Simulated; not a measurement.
# GaAs/InP: short-period superlattices, part 4 of 7

Wanted: band edges and complex bands along the stacking of GaAs/InP. The crystals are GaAs zinc blende(001) and InP zinc blende(001), on a common net of side 4.066 Å (+0.0 % and -3.5 % against typed lattice constants near PBE's). Layer spacings come from each crystal relaxed along the normal on that net, and the joins take bond lengths estimated from both crystals. The stacks are then relaxed. The first steps treat the bulk crystals alone. r2SCAN has lattice constants of its own, so the true strain differs.

r2SCAN DFT, plane waves, PAW files (the session's first sound run).

So far, gap on the k-mesh (eV): step 3 (the bulk crystal and its band edges, strain 0, crystal GaAs zinc blende(001)) 0.724; step 5 (the bulk crystal and its band edges, strain -0.0352, crystal InP zinc …) 1.07; step 7 (band edges of the superlattice, atomic layers of each crystal 2×2, k-mesh 6×6×4) 0.803.

### 11. Minibands and complex bands along the stacking, atomic layers of each crystal 4×4, k-mesh 6×6×2

This step: r2SCAN DFT, plane waves, PAW files; complex bands by layer matching along the plane's normal.

The whole cell is now the period, so open channels are minibands and Im kz is the decay through the stack.

Contents of input.yaml:

```yaml
crystal:
  lattice:
    - [4.0658639918, 0.0, 0.0]
    - [0.0, 4.0658639918, 0.0]
    - [0.0, 0.0, 11.6271466205]
  atoms:
    - { symbol: As, position: [0.5, 0.0, -0.0034970933] }
    - { symbol: Ga, position: [0.5, 0.5, 0.1152193667] }
    - { symbol: As, position: [0.0, 0.5, 0.235026472] }
    - { symbol: Ga, position: [0.0, 0.0, 0.3548098391] }
    - { symbol: P, position: [0.5, 0.0, 0.4652397139] }
    - { symbol: In, position: [0.5, 0.5, 0.5964563679] }
    - { symbol: P, position: [0.0, 0.5, 0.7266376978] }
    - { symbol: In, position: [0.0, 0.0, 0.8566969043] }
kpoints:
  mp_grid: { grid: [6, 6, 2] }
scf:
  occupations: { method: fixed }
  max_iter: 120
hamiltonian:
  xc: r2scan
output:
  eigenvalues: true
  transmission:
    leads: [[0, 0]]
    kpoints: [[0.0, 0.0], [0.5, 0.0]]
    e_range: [-1.5, 2.34]
    de: 0.05
```

Run with:

```bash
> dft run input.yaml --threads 8 --pin off --max-ram 20480MiB --backend cpu --events-out ev --progress --plain --runs-dir out
```

Numbers of over 12 decimals in the logs are rounded to 6 here.

The program printed:

```text
[...]
Crystal: 8 atoms, lattice volume = 192.211 Å³
Basis set: ecut = 500 eV, 4931 PW (Γ), exchange–correlation on 120×120×360 points (64 copies of the dense FFT grid, shifted against one another)
Bands: 56, of which v1, the nominal top of the filled ones, is band 46 counted from 1 (45 counted from 0)
Symmetry: 4 space group operations
[...]
k-points: 32 of 72
[...]
SCF iter   1: F=—  HF=-30054.863398 eV  |F-HF|=—  |Δ(HF+E_count)|=         —  Δρ=7.46e-3  dr2=6.63e-2  dr2_τ=3.11e-2  ethr=1.77e-3  ⟨swp⟩=5.2  Hψ=6234  notcnv=0  defer=227
[...]
SCF iter   8: F=-30054.893802 eV  HF=-30054.893802 eV  |F-HF|=1.37e-8  |Δ(HF+E_count)|=   3.67e-8  Δρ=3.37e-6  dr2=4.23e-8  dr2_τ=1.46e-9  ethr=1.09e-10  ⟨swp⟩=11.8  Hψ=8561  notcnv=0
SCF 1 converged in 8 iterations: F = -30054.893802 eV  dr2 = 4.23e-8
[...]
transmission: 16 of 32 steps passed
transmission: 32 of 32 steps passed
SCF converged after 8 iterations
Free energy (F): -30054.893802 eV
[...]
Internal energy: -30054.893802 eV  (E = F + TS)
E sigma→0 (E₀):  -30054.893802 eV
Fermi energy:    7.402941 eV
[...]
--- Band table (eV; the first three rows and the last of 32) ---
  k-point 0: bands = [... 42 lower, 5.7792, 7.1970, 7.3088, 7.4029, 8.2400, 9.0803, 9.3063, 9.9388, ... 6 higher]
  k-point 1: bands = [... 42 lower, 6.4183, 6.5657, 6.8548, 7.0684, 8.9943, 9.1950, 9.7950, 9.8468, ... 6 higher]
  k-point 2: bands = [... 42 lower, 5.7816, 5.8949, 6.6608, 7.3146, 9.2432, 9.4793, 10.2077, 10.4109, ... 6 higher]
  k-point 31: bands = [... 42 lower, 4.4067, 4.4298, 4.4464, 4.4723, 9.9165, 10.0413, 10.2822, 10.3194, ... 6 higher]
--- Transmission ---
  basis      : 177 plane waves across, 16 finite elements along
  points     : 2, as listed
[...]
crystal 0  : P2In2As2Ga2, at the sites [0, 0], period 11.6271 Å: whole cells are its period
[...]
channels       : 0.000000e0 a spin
[...]
slowest decay  : 0.0664 /Å at (0.0000, 0.0000)
```

Wall time 16 s (8 threads of Arm Neoverse V2, shared host); peak memory 1.8 GiB.

Numbers from this step:

```
decay constant at the filling level, zone centre          : 0.06644 Å⁻¹
decay constant at the filling level, slowest listed point : 0.0664 Å⁻¹
```

Lower lead, k parallel (0, 0); values up to 1.5 1/Å, a degenerate pair printed once or twice; energies at which all values exceed this have no row. The Im kz of the slowest decaying states by energy, zero at the highest filled level on the SCF mesh:

```csv
energy (eV),decay 1 (Å⁻¹),decay 2 (Å⁻¹),decay 3 (Å⁻¹),decay 4 (Å⁻¹)
-1.50,0.902,-,-,-
-1.35,0.880,-,-,-
-1.20,0.859,1.49,1.49,-
-1.05,0.837,1.48,-,-
-0.90,0.0597,0.815,1.47,1.47
-0.75,0.0371,0.0861,0.792,1.46
-0.60,0.0318,0.0898,0.768,1.45
-0.45,0.0720,0.744,1.44,1.44
-0.30,0.720,1.43,1.43,-
-0.15,0.0300,0.694,1.42,1.42
0.00,0.00334,0.0532,0.0969,0.668
0.15,0.0635,0.126,0.151,0.640
0.30,0.0671,0.171,0.186,0.611
0.50,0.0632,0.210,0.220,0.570
0.65,0.0521,0.231,0.239,0.538
0.80,0.0253,0.248,0.254,0.503
0.95,0.261,0.266,0.464,1.35
1.10,0.271,0.276,0.422,1.34
1.25,0.279,0.283,0.373,1.33
1.40,0.285,0.288,0.314,1.31
1.55,0.227,0.289,0.292,1.30
1.70,0.137,0.145,0.291,0.294
1.85,0.0817,0.131,0.292,0.295
2.00,0.142,0.292,0.295,1.27
2.15,0.147,0.289,0.292,1.26
2.30,0.119,0.286,0.289,1.25
```

Lower lead, k parallel (0, 0). The Re kz of states that move upwards by energy, zero at the highest filled level on the SCF mesh:

| energy (eV) | channel 1 (Å⁻¹) | channel 2 (Å⁻¹) | channel 3 (Å⁻¹) |
| --- | --- | --- | --- |
| -1.50 | -0.222 | 0.0522 | 0.0548 |
| -1.35 | -0.202 | 0.0955 | 0.104 |
| -1.25 | -0.188 | 0.124 | 0.136 |
| -1.10 | -0.167 | 0.167 | 0.190 |
| -1.00 | -0.154 | 0.196 | 0.243 |
| -0.85 | -0.133 | 0.253 | - |
| -0.70 | -0.111 | - | - |
| -0.60 | -0.0958 | - | - |
| -0.45 | -0.212 | -0.0714 | - |
| -0.30 | -0.223 | -0.153 | -0.0417 |
| -0.20 | -0.166 | -0.107 | - |
| -0.05 | -0.0773 | - | - |
| 0.00 | - | - | - |
| 0.05 | - | - | - |
| 0.20 | - | - | - |
| 0.35 | - | - | - |
| 0.45 | - | - | - |
| 0.60 | - | - | - |
| 0.75 | - | - | - |
| 0.85 | 0.0155 | - | - |
| 1.00 | 0.0591 | - | - |
| 1.10 | 0.0789 | - | - |
| 1.25 | 0.107 | - | - |
| 1.40 | 0.137 | - | - |
| 1.50 | 0.165 | - | - |
| 1.65 | - | - | - |
| 1.80 | - | - | - |
| 1.90 | - | - | - |
| 2.05 | 0.188 | - | - |
| 2.15 | 0.211 | - | - |
| 2.30 | 0.243 | - | - |

Lower lead, k parallel (0.5, 0); values up to 1.5 1/Å, a degenerate pair printed once or twice; energies at which all values exceed this have no row. Table of Im kz of the slowest decaying states by energy, zero at the highest filled level on the SCF mesh:

```
energy (eV)  decay 1 (Å⁻¹)  decay 2 (Å⁻¹)  decay 3 (Å⁻¹)  decay 4 (Å⁻¹)
      -1.50          0.504          0.516           1.15           1.15
      -1.35          0.328           1.13           1.13              -
      -1.20         0.0338         0.0354          0.279          0.361
      -1.05         0.0863         0.0871          0.341          0.391
      -0.90          0.114          0.114          0.487          0.499
      -0.75          0.132          0.133          0.548          0.554
      -0.60          0.146          0.147          0.585          0.590
      -0.45          0.156          0.157          0.610          0.614
      -0.30          0.164          0.165          0.628          0.631
      -0.15          0.168          0.169          0.641          0.644
       0.00          0.171          0.172          0.650          0.653
       0.15          0.171          0.172          0.656          0.659
       0.30          0.169          0.170          0.660          0.663
       0.50          0.163          0.165          0.662          0.665
       0.65          0.156          0.157          0.662          0.665
       0.80          0.145          0.147          0.661          0.663
       0.95          0.131          0.133          0.658          0.660
       1.10          0.111          0.113          0.654          0.656
       1.25         0.0818         0.0849          0.649          0.651
       1.40         0.0108         0.0247          0.643          0.645
       1.55          0.636          0.638          0.743          0.749
       1.70          0.628          0.631          0.720          0.726
       1.85          0.620          0.622          0.696          0.702
       2.00          0.610          0.613          0.672          0.678
       2.15          0.600          0.602          0.646          0.653
       2.30         0.0326         0.0411          0.589          0.591
```

At the listed wavevectors the last open channel is at -0.05 eV and the next at +0.85 eV on the grid. At +0.40 eV, the grid energy nearest the filling level (the middle of the gap on the SCF mesh), the slowest state at the listed wavevectors decays with κ = 0.0664 Å⁻¹, its amplitude falling by e over 15 Å.

### 12. Relaxing the interfaces, stack GaAs 6 / InP 6, atomic layers of each crystal 6×6

This step: r2SCAN DFT, plane waves, PAW files.

System of this step: GaAs (6) / InP (6). The cell holds 12 atoms: 3 As, 3 Ga, 3 P and 3 In. Cell: a = 4.066 Å, b = 4.066 Å, c = 17.458 Å, α = 90.0°, β = 90.0°, γ = 90.0°. Regions: 0: GaAs, 6 atoms (3 As and 3 Ga); 1: InP, 6 atoms (3 P and 3 In). The structure's axis is c.

The stack is relaxed at a fixed cell, since the spacings at the joins were only estimated. The total length stays as laid.

Contents of input.yaml:

```yaml
crystal:
  lattice:
    - [4.0658639918, 0.0, 0.0]
    - [0.0, 4.0658639918, 0.0]
    - [0.0, 0.0, 17.4576999646]
  atoms:
    - { symbol: As, position: [0.5, 0.0, 0.0] }
    - { symbol: Ga, position: [0.5, 0.5, 0.0800433592] }
    - { symbol: As, position: [0.0, 0.5, 0.1600867184] }
    - { symbol: Ga, position: [0.0, 0.0, 0.2401300776] }
    - { symbol: As, position: [0.5, 0.0, 0.3201734368] }
    - { symbol: Ga, position: [0.5, 0.5, 0.400216796] }
    - { symbol: P, position: [0.0, 0.5, 0.4668227734] }
    - { symbol: In, position: [0.0, 0.0, 0.5537702938] }
    - { symbol: P, position: [0.5, 0.0, 0.6407178141] }
    - { symbol: In, position: [0.5, 0.5, 0.7276653345] }
    - { symbol: P, position: [0.0, 0.5, 0.8146128549] }
    - { symbol: In, position: [0.0, 0.0, 0.9015603752] }
kpoints:
  mp_grid: { grid: [6, 6, 2] }
scf:
  occupations: { method: fixed }
  max_iter: 120
hamiltonian:
  xc: r2scan
output:
  eigenvalues: false
  forces: true
relax:
  f_tol: 0.02
  max_steps: 40
```

The program printed:

```text
[...]
Crystal: 12 atoms, lattice volume = 288.598 Å³
Basis set: ecut = 500 eV, 7407 PW (Γ), exchange–correlation on 120×120×512 points (64 copies of the dense FFT grid, shifted against one another)
Bands: 83, of which v1, the nominal top of the filled ones, is band 69 counted from 1 (68 counted from 0)
Symmetry: 4 space group operations
[...]
k-points: 32 of 72
[...]
- { symbol: As, position: [0.0, 0.5, 0.156831] }
    - { symbol: Ga, position: [0.0, 0.0, 0.236721] }
    - { symbol: As, position: [0.5, 0.0, 0.316469] }
    - { symbol: Ga, position: [0.5, 0.5, 0.396334] }
    - { symbol: P, position: [0.0, 0.5, 0.469940] }
    - { symbol: In, position: [0.0, 0.0, 0.557438] }
    - { symbol: P, position: [0.5, 0.0, 0.644162] }
    - { symbol: In, position: [0.5, 0.5, 0.730926] }
    - { symbol: P, position: [0.0, 0.5, 0.817822] }
    - { symbol: In, position: [0.0, 0.0, 0.904564] }
[...]
[key lines of the parts left out:]
SCF converged after 2 iterations
Free energy (F): -45082.353229 eV
Fermi energy:    7.393010 eV
```

The job ended after 60 s (8 threads; peak memory 2.2 GiB; 7.5 min of CPU time).

The steps of the relaxation:

| step | energy less that of the first step (eV) | largest force component (eV/Å) |
| --- | --- | --- |
| 1 | 0.0000 | 0.7803 |
| 2 | -0.0287 | 0.8112 |
| 3 | -0.0796 | 0.1326 |
| 4 | -0.0809 | 0.0341 |
| 5 | -0.0810 | 0.0018 |

Forces are held to the 4 operations that the run works with; a distortion that breaks them can't arise in this run.

The atoms that moved most (Å):

```csv
atom,dx,dy,dz,length
Ga6,0.000,0.000,-0.068,0.068
As5,0.000,0.000,-0.065,0.065
In8,0.000,0.000,0.064,0.064
P9,0.000,0.000,0.060,0.060
Ga4,0.000,0.000,-0.060,0.060
In10,0.000,0.000,0.057,0.057
As3,0.000,0.000,-0.057,0.057
Ga2,0.000,0.000,-0.056,0.056
```

The largest force component on a free atom ends at 0.0018 eV/Å.

### 13. Band edges of the superlattice, atomic layers of each crystal 6×6, k-mesh 6×6×2

Another period, with its own band edges.

Contents of input.yaml:

```yaml
crystal:
  lattice:
    - [4.0658639918, 0.0, 0.0]
    - [0.0, 4.0658639918, 0.0]
    - [0.0, 0.0, 17.4576999646]
  atoms:
    - { symbol: As, position: [0.5, 0.0, -0.0022312346] }
    - { symbol: Ga, position: [0.5, 0.5, 0.0768231692] }
    - { symbol: As, position: [0.0, 0.5, 0.1568314542] }
    - { symbol: Ga, position: [0.0, 0.0, 0.2367207396] }
    - { symbol: As, position: [0.5, 0.0, 0.3164694549] }
    - { symbol: Ga, position: [0.5, 0.5, 0.396333781] }
    - { symbol: P, position: [0.0, 0.5, 0.4699404463] }
    - { symbol: In, position: [0.0, 0.0, 0.5574381675] }
    - { symbol: P, position: [0.5, 0.0, 0.6441624939] }
    - { symbol: In, position: [0.5, 0.5, 0.7309256446] }
    - { symbol: P, position: [0.0, 0.5, 0.8178218478] }
    - { symbol: In, position: [0.0, 0.0, 0.9045638694] }
kpoints:
  mp_grid: { grid: [6, 6, 2] }
  band_path: { path: [VBM, CBM], npoints: 24 }
scf:
  occupations: { method: fixed }
  max_iter: 120
hamiltonian:
  xc: r2scan
output:
  eigenvalues: true
  write_potential: true
  write_density: true
  volumetric_format: npy
```

The program printed:

```text
[...]
Crystal: 12 atoms, lattice volume = 288.598 Å³
Basis set: ecut = 500 eV, 7407 PW (Γ), exchange–correlation on 120×120×512 points (64 copies of the dense FFT grid, shifted against one another)
Bands: 83, of which v1, the nominal top of the filled ones, is band 69 counted from 1 (68 counted from 0)
Symmetry: 4 space group operations
[...]
k-points: 32 of 72
[...]
--- Band table (eV; the first three rows and the last of 32) ---
  k-point 0: bands = [... 65 lower, 6.3921, 7.1895, 7.2988, 7.3930, 8.2397, 9.0176, 9.1716, 9.4383, ... 10 higher]
  k-point 1: bands = [... 65 lower, 6.7959, 6.8901, 7.1000, 7.2684, 8.9377, 9.1096, 9.1302, 9.2786, ... 10 higher]
  k-point 2: bands = [... 65 lower, 6.4386, 6.4562, 6.7254, 7.3061, 9.1934, 9.5346, 9.6096, 9.7925, ... 10 higher]
  k-point 31: bands = [... 65 lower, 4.5091, 4.5215, 4.5817, 4.6022, 9.4741, 9.5892, 9.6002, 9.7493, ... 10 higher]
[key lines of the parts left out:]
SCF converged after 8 iterations
Free energy (F): -45082.353229 eV
Fermi energy:    7.393029 eV
```

Run time: 96 s. Hardware: 8 threads; peak memory 2.5 GiB.

The searched edges give 0.847 eV, as on the mesh.

Between step 7 and this run (12 atoms and atomic layers of each crystal 6×6) the value for the gap on the k-mesh moves from 0.803 eV to 0.847 eV.

### 14. Minibands and complex bands along the stacking, atomic layers of each crystal 6×6, k-mesh 6×6×2

This step: r2SCAN DFT, plane waves, PAW files; complex bands by layer matching along the plane's normal.

The whole cell is now the period, so open channels are minibands and Im kz is the decay through the stack.

input.yaml: that of step 13 with these lines changed.

```diff
@@ -20,3 +20,2 @@
   mp_grid: { grid: [6, 6, 2] }
-  band_path: { path: [VBM, CBM], npoints: 24 }
 scf:
@@ -28,4 +27,6 @@
   eigenvalues: true
-  write_potential: true
-  write_density: true
-  volumetric_format: npy
+  transmission:
+    leads: [[0, 0]]
+    kpoints: [[0.0, 0.0], [0.5, 0.0]]
+    e_range: [-1.5, 2.35]
+    de: 0.05
```

The program printed:

```text
[...]
Crystal: 12 atoms, lattice volume = 288.598 Å³
Basis set: ecut = 500 eV, 7407 PW (Γ), exchange–correlation on 120×120×512 points (64 copies of the dense FFT grid, shifted against one another)
Bands: 83, of which v1, the nominal top of the filled ones, is band 69 counted from 1 (68 counted from 0)
Symmetry: 4 space group operations
[...]
k-points: 32 of 72
[...]
k-point 2: bands = [... 65 lower, 6.4386, 6.4562, 6.7254, 7.3061, 9.1934, 9.5346, 9.6096, 9.7925, ... 10 higher]
  k-point 31: bands = [... 65 lower, 4.5091, 4.5215, 4.5817, 4.6022, 9.4741, 9.5892, 9.6002, 9.7493, ... 10 higher]
--- Transmission ---
  basis      : 177 plane waves across, 24 finite elements along
  points     : 2, as listed
[...]
channels       : 0.000000e0 a spin
[...]
slowest decay  : 0.0665 /Å at (0.0000, 0.0000)
[key lines of the parts left out:]
SCF converged after 8 iterations
Free energy (F): -45082.353229 eV
Fermi energy:    7.393029 eV
```

Elapsed: 31 s, on 8 threads; peak memory 2.4 GiB.

At the listed wavevectors the last open channel is at -0.05 eV and the next at +0.85 eV on the grid. At +0.40 eV, the grid energy nearest the filling level (the middle of the gap on the SCF mesh), the slowest state at the listed wavevectors decays with κ = 0.0665 Å⁻¹, its amplitude falling by e over 15 Å.

### 15. Relaxing the interfaces, stack GaAs 8 / InP 8, atomic layers of each crystal 8×8

This step: r2SCAN DFT, plane waves, PAW files.

System of this step: GaAs (8) / InP (8). The cell holds 16 atoms: 4 As, 4 Ga, 4 P and 4 In. Cell: a = 4.066 Å, b = 4.066 Å, c = 23.288 Å, α = 90.0°, β = 90.0°, γ = 90.0°. Regions: 0: GaAs, 8 atoms (4 As and 4 Ga); 1: InP, 8 atoms (4 P and 4 In). The structure's axis is c.

The stack is relaxed at a fixed cell, since the spacings at the joins were only estimated. The total length stays as laid.

Contents of input.yaml:

```yaml
crystal:
  lattice:
    - [4.0658639918, 0.0, 0.0]
    - [0.0, 4.0658639918, 0.0]
    - [0.0, 0.0, 23.2882533087]
  atoms:
    - { symbol: As, position: [0.5, 0.0, 0.0] }
    - { symbol: Ga, position: [0.5, 0.5, 0.0600033386] }
    - { symbol: As, position: [0.0, 0.5, 0.1200066772] }
    - { symbol: Ga, position: [0.0, 0.0, 0.1800100158] }
    - { symbol: As, position: [0.5, 0.0, 0.2400133544] }
    - { symbol: Ga, position: [0.5, 0.5, 0.3000166931] }
    - { symbol: As, position: [0.0, 0.5, 0.3600200317] }
    - { symbol: Ga, position: [0.0, 0.0, 0.4200233703] }
    - { symbol: P, position: [0.5, 0.0, 0.4699535714] }
    - { symbol: In, position: [0.5, 0.5, 0.5351325138] }
    - { symbol: P, position: [0.0, 0.5, 0.6003114563] }
    - { symbol: In, position: [0.0, 0.0, 0.6654903988] }
    - { symbol: P, position: [0.5, 0.0, 0.7306693413] }
    - { symbol: In, position: [0.5, 0.5, 0.7958482838] }
    - { symbol: P, position: [0.0, 0.5, 0.8610272263] }
    - { symbol: In, position: [0.0, 0.0, 0.9262061688] }
kpoints:
  mp_grid: { grid: [6, 6, 2] }
scf:
  occupations: { method: fixed }
  max_iter: 120
hamiltonian:
  xc: r2scan
output:
  eigenvalues: false
  forces: true
relax:
  f_tol: 0.02
  max_steps: 40
```

The program printed:

```text
[...]
Crystal: 16 atoms, lattice volume = 384.984 Å³
Basis set: ecut = 500 eV, 9877 PW (Γ), exchange–correlation on 120×120×720 points (64 copies of the dense FFT grid, shifted against one another)
Bands: 111, of which v1, the nominal top of the filled ones, is band 92 counted from 1 (91 counted from 0)
Symmetry: 4 space group operations
[...]
k-points: 32 of 72
[...]
- { symbol: As, position: [0.0, 0.5, 0.357182] }
    - { symbol: Ga, position: [0.0, 0.0, 0.417095] }
    - { symbol: P, position: [0.5, 0.0, 0.472296] }
    - { symbol: In, position: [0.5, 0.5, 0.537926] }
    - { symbol: P, position: [0.0, 0.5, 0.602955] }
    - { symbol: In, position: [0.0, 0.0, 0.668033] }
    - { symbol: P, position: [0.5, 0.0, 0.733136] }
    - { symbol: In, position: [0.5, 0.5, 0.798210] }
    - { symbol: P, position: [0.0, 0.5, 0.863389] }
    - { symbol: In, position: [0.0, 0.0, 0.928442] }
[...]
[key lines of the parts left out:]
SCF converged after 2 iterations
Free energy (F): -60109.812295 eV
Fermi energy:    7.388955 eV
```

Elapsed: 1.9 min, on 8 threads; peak memory 3.3 GiB.

Step by step:

```csv
step,energy less that of the first step (eV),largest force component (eV/Å)
1,0.0000,0.7789
2,-0.0298,0.8145
3,-0.0797,0.1308
4,-0.0809,0.0432
5,-0.0811,0.0025
```

Forces are held to the 4 operations that the run works with; a distortion that breaks them can't arise in this run.

The atoms that moved most (Å):

| atom | dx | dy | dz | length |
| --- | --- | --- | --- | --- |
| Ga8 | 0.000 | 0.000 | -0.068 | 0.068 |
| As7 | 0.000 | 0.000 | -0.066 | 0.066 |
| In10 | 0.000 | 0.000 | 0.065 | 0.065 |
| P11 | 0.000 | 0.000 | 0.062 | 0.062 |
| Ga6 | 0.000 | 0.000 | -0.061 | 0.061 |
| As5 | 0.000 | 0.000 | -0.059 | 0.059 |
| In12 | 0.000 | 0.000 | 0.059 | 0.059 |
| P13 | 0.000 | 0.000 | 0.057 | 0.057 |

The largest force component on a free atom ends at 0.0025 eV/Å.

(Continued in part 5 of 7.)

[Logs are printed without paths, hosts, clocks, repeated set-up lines and the standing remarks that a program may print on its own settings, such as how far it seeks lower states.]

[Hosts, paths, dates, database ids (printed as entryN), source tags and the programs' standing remarks are cut or masked in the printed files.]
